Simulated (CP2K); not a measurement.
# NEXAFS of pyridine monohydrate from linear-response TDDFT, part 2 of 2

Where do the core excitations of pyridine monohydrate lie (N K edge), and which settings decide that?

CP2K 2026.2; core excitations of pyridine monohydrate by linear-response TDDFT with core-valence separation.

So far. Step 2 (Relaxing the start structure): The optimisation converged. Bond lengths (Å): C1–C2 1.396, C1–C6 1.396, C2–C3 1.397, C3–N4 1.346, N4–C5 1.345, C5–C6 1.397, C–H 1.089 to 1.092, O–H 0.971 to 0.995. Step 4 (GW2X correction, N K edge): Against PBEh(45%) in aug-cc-pVDZ, the leading line moves by +4.63 eV, to 399.61 eV.

### Step 5. Another functional, N K edge

Level of this step: core excitations by linear-response TDDFT with core-valence separation, all-electron GAPW, PBE0 (CP2K).

Changed: functional from PBEh(45%) to PBE0.

run.inp reads:

```
&GLOBAL
  PROJECT mol
  RUN_TYPE ENERGY
  PRINT_LEVEL LOW
  PREFERRED_DIAG_LIBRARY SCALAPACK
&END GLOBAL
&FORCE_EVAL
  &DFT
    BASIS_SET_FILE_NAME EMSL_BASIS_SETS
    POTENTIAL_FILE_NAME POTENTIAL
    AUTO_BASIS RI_XAS MEDIUM
    CHARGE 0
    &MGRID
      CUTOFF 300
      REL_CUTOFF 50
      NGRIDS 5
    &END MGRID
    &QS
      METHOD GAPW
    &END QS
    &POISSON
      PERIODIC NONE
      PSOLVER WAVELET
    &END POISSON
    &SCF
      SCF_GUESS ATOMIC
      EPS_SCF 1.0E-07
      MAX_SCF 60
    &END SCF
    &XC
      &XC_FUNCTIONAL
        &HYB_GGA_XC_PBEH
        &END HYB_GGA_XC_PBEH
      &END XC_FUNCTIONAL
      &HF
        FRACTION 0.25
        &MEMORY
          MAX_MEMORY 4800
        &END MEMORY
      &END HF
    &END XC
    &XAS_TDP
      &DONOR_STATES
        DEFINE_EXCITED BY_INDEX
        ATOM_LIST 4
        STATE_TYPES 1s
        N_SEARCH 7
        LOCALIZE
      &END DONOR_STATES
      TAMM_DANCOFF T
      N_EXCITED 24
      GRID N 150 200
      &KERNEL
        RI_REGION 3
        &XC_FUNCTIONAL
          &HYB_GGA_XC_PBEH
          &END HYB_GGA_XC_PBEH
        &END XC_FUNCTIONAL
        &EXACT_EXCHANGE
          FRACTION 0.25
        &END EXACT_EXCHANGE
      &END KERNEL
    &END XAS_TDP
    &LOCALIZE
    &END LOCALIZE
  &END DFT
  &SUBSYS
    &CELL
      ABC 15 15 15
      PERIODIC NONE
    &END CELL
    &TOPOLOGY
      &CENTER_COORDINATES
      &END CENTER_COORDINATES
    &END TOPOLOGY
    &COORD
      C    -0.477702    0.990334   -1.786575
      C     0.513353    1.490189   -0.939268
      C     0.810198    0.787603    0.230655
      N     0.186949   -0.351227    0.584864
      C    -0.761779   -0.826279   -0.241734
      C    -1.127044   -0.193740   -1.432314
      O     0.992046   -1.805005    2.869212
      H    -0.737995    1.512133   -2.707581
      H     1.048824    2.408518   -1.177364
      H     1.582786    1.141210    0.916369
      H    -1.239525   -1.757822    0.068757
      H    -1.904230   -0.623847   -2.063087
      H     0.429124   -1.492385    3.595541
      H     0.684997   -1.279681    2.082526
    &END COORD
    &KIND C
      BASIS_SET aug-cc-pVDZ
      POTENTIAL ALL
    &END KIND
    &KIND N
      BASIS_SET aug-cc-pVDZ
      POTENTIAL ALL
    &END KIND
    &KIND O
      BASIS_SET aug-cc-pVDZ
      POTENTIAL ALL
    &END KIND
    &KIND H
      BASIS_SET aug-cc-pVDZ
      POTENTIAL ALL
    &END KIND
  &END SUBSYS
&END FORCE_EVAL
```

Run with:

```console
$ OMP_NUM_THREADS=2 cp2k.psmp -i run.inp -o run.out
```

Numbers of over 12 decimals in the logs are rounded to 6 here.

The log of the run:

```text
 [... SCF ...]
 Total energy:                                              -324.389214
 [...]
  # Start of calculations for donor state of type 1s for atom   4 of kind N
    The following localized MO(s) have been associated with the donor state(s)
    based on the overlap with the components of a minimal STO basis:
                                             Spin   MO index     overlap(sum)
                                                1          2          0.99049
    The next best overlap for spin 1 is 0.00000 for MO with index    1
    Mulliken population analysis retricted to the associated MO(s) yields:
                                                  Spin  MO index     charge
                                                     1         2      0.990
    Calculations done:
    First singlet XAS excitation energy (eV):                388.338958
  !===========================================================================!
  !     End of TDDFPT driven X-rays absorption spectroscopy calculations      !
  !===========================================================================!
 ENERGY| Total FORCE_EVAL ( QS ) energy [hartree]           -324.389214
```

Elapsed: 2.3 min, on 2 threads of Arm Neoverse V1, shared host; peak memory 3 GiB; 3.9 min of CPU time.

Against PBEh(45%) in aug-cc-pVDZ, the leading line moves by -6.64 eV, to 388.34 eV; the strength of N4's goes from 0.0502 to 0.0386.

### Step 6. Another basis, N K edge

Changed: basis from aug-cc-pVDZ to pc-1.

run.inp reads:

```
&GLOBAL
  PROJECT mol
  RUN_TYPE ENERGY
  PRINT_LEVEL LOW
  PREFERRED_DIAG_LIBRARY SCALAPACK
&END GLOBAL
&FORCE_EVAL
  &DFT
    BASIS_SET_FILE_NAME EMSL_BASIS_SETS
    POTENTIAL_FILE_NAME POTENTIAL
    AUTO_BASIS RI_XAS MEDIUM
    CHARGE 0
    &MGRID
      CUTOFF 300
      REL_CUTOFF 50
      NGRIDS 5
    &END MGRID
    &QS
      METHOD GAPW
    &END QS
    &POISSON
      PERIODIC NONE
      PSOLVER WAVELET
    &END POISSON
    &SCF
      SCF_GUESS ATOMIC
      EPS_SCF 1.0E-07
      MAX_SCF 60
    &END SCF
    &XC
      &XC_FUNCTIONAL
        &HYB_GGA_XC_PBEH
          _BETA 0.45
        &END HYB_GGA_XC_PBEH
      &END XC_FUNCTIONAL
      &HF
        FRACTION 0.45
        &MEMORY
          MAX_MEMORY 4800
        &END MEMORY
      &END HF
    &END XC
    &XAS_TDP
      &DONOR_STATES
        DEFINE_EXCITED BY_INDEX
        ATOM_LIST 4
        STATE_TYPES 1s
        N_SEARCH 7
        LOCALIZE
      &END DONOR_STATES
      TAMM_DANCOFF T
      N_EXCITED 24
      GRID N 150 200
      &KERNEL
        RI_REGION 3
        &XC_FUNCTIONAL
          &HYB_GGA_XC_PBEH
            _BETA 0.45
          &END HYB_GGA_XC_PBEH
        &END XC_FUNCTIONAL
        &EXACT_EXCHANGE
          FRACTION 0.45
        &END EXACT_EXCHANGE
      &END KERNEL
    &END XAS_TDP
    &LOCALIZE
    &END LOCALIZE
  &END DFT
  &SUBSYS
    &CELL
      ABC 15 15 15
      PERIODIC NONE
    &END CELL
    &TOPOLOGY
      &CENTER_COORDINATES
      &END CENTER_COORDINATES
    &END TOPOLOGY
    &COORD
      C    -0.477702    0.990334   -1.786575
      C     0.513353    1.490189   -0.939268
      C     0.810198    0.787603    0.230655
      N     0.186949   -0.351227    0.584864
      C    -0.761779   -0.826279   -0.241734
      C    -1.127044   -0.193740   -1.432314
      O     0.992046   -1.805005    2.869212
      H    -0.737995    1.512133   -2.707581
      H     1.048824    2.408518   -1.177364
      H     1.582786    1.141210    0.916369
      H    -1.239525   -1.757822    0.068757
      H    -1.904230   -0.623847   -2.063087
      H     0.429124   -1.492385    3.595541
      H     0.684997   -1.279681    2.082526
    &END COORD
    &KIND C
      BASIS_SET pc-1
      POTENTIAL ALL
    &END KIND
    &KIND N
      BASIS_SET pc-1
      POTENTIAL ALL
    &END KIND
    &KIND O
      BASIS_SET pc-1
      POTENTIAL ALL
    &END KIND
    &KIND H
      BASIS_SET pc-1
      POTENTIAL ALL
    &END KIND
  &END SUBSYS
&END FORCE_EVAL
```

The log of the run:

```text
 [... SCF ...]
 Total energy:                                              -324.292349
 [...]
  # Start of calculations for donor state of type 1s for atom   4 of kind N
    The following localized MO(s) have been associated with the donor state(s)
    based on the overlap with the components of a minimal STO basis:
                                             Spin   MO index     overlap(sum)
                                                1          2          0.99774
    The next best overlap for spin 1 is 0.00000 for MO with index    1
    Mulliken population analysis retricted to the associated MO(s) yields:
                                                  Spin  MO index     charge
                                                     1         2      0.998
    Calculations done:
    First singlet XAS excitation energy (eV):                394.430672
  !===========================================================================!
  !     End of TDDFPT driven X-rays absorption spectroscopy calculations      !
  !===========================================================================!
 ENERGY| Total FORCE_EVAL ( QS ) energy [hartree]           -324.292349
```

Run time: 67 s. Hardware: 2 threads; peak memory 1.8 GiB; 1.7 min of CPU time.

Against PBEh(45%) in aug-cc-pVDZ, the leading line moves by -0.55 eV, to 394.43 eV; the strength of N4's goes from 0.0502 to 0.0525. The next line of N4 over the strength cut lies 6.93 eV higher, against 5.23.

| atom | energy (eV) | states | strength, one atom |
| --- | --- | --- | --- |
| N4 (bonded to 2 C, takes 1 H bond) | 394.43 | 1 | 0.0525 |
|  | 401.36 | 1 | 0.0078 |
|  | 401.60 | 1 | 0.0093 |
|  | 402.18 | 1 | 0.0106 |

### Step 7. The N K edge level by level

| level | exact exchange (%) | N4 (eV) |
| --- | --- | --- |
| PBE0 | 25 | 388.34 |
| PBEh(45%) | 45 | 394.98 |
| PBEh(45%) + GW2X | 45 | 399.61 |

Leading lines.

### Step 8. Summary of results

- N 1s ionisation energy, PBEh(45%) + GW2X: N4 405.81 eV
- N K edge, leading lines, PBEh(45%) + GW2X: N4 399.61 eV

In words: At the N K edge the leading line of N4 moves from 388.3 eV (PBE0) to 395.0 eV (PBEh(45%)); with GW2X it lies at 399.6 eV (PBEh(45%)). Lines are vertical, at one geometry, with no vibrational structure. GW2X ionisation energies and lines can be off by 1 to 2 eV either way, and a good line position may hide errors that cancel. These values hold no scalar relativity, about 0.2 eV for N 1s. Rydberg lines, and the discretised continuum above threshold, depend on the basis and the box. This is one low-energy arrangement of the cluster, relaxed without a dispersion correction; others exist.

[Banner, clock and machine lines of the logs are left out without a mark of their own.]

[Logs are printed without paths, hosts, clocks, repeated set-up lines and the standing remarks that a program may print on its own settings, such as how far it seeks lower states.]

[Hosts, paths, dates, database ids (printed as entryN), source tags and the programs' standing remarks are cut or masked in the printed files.]
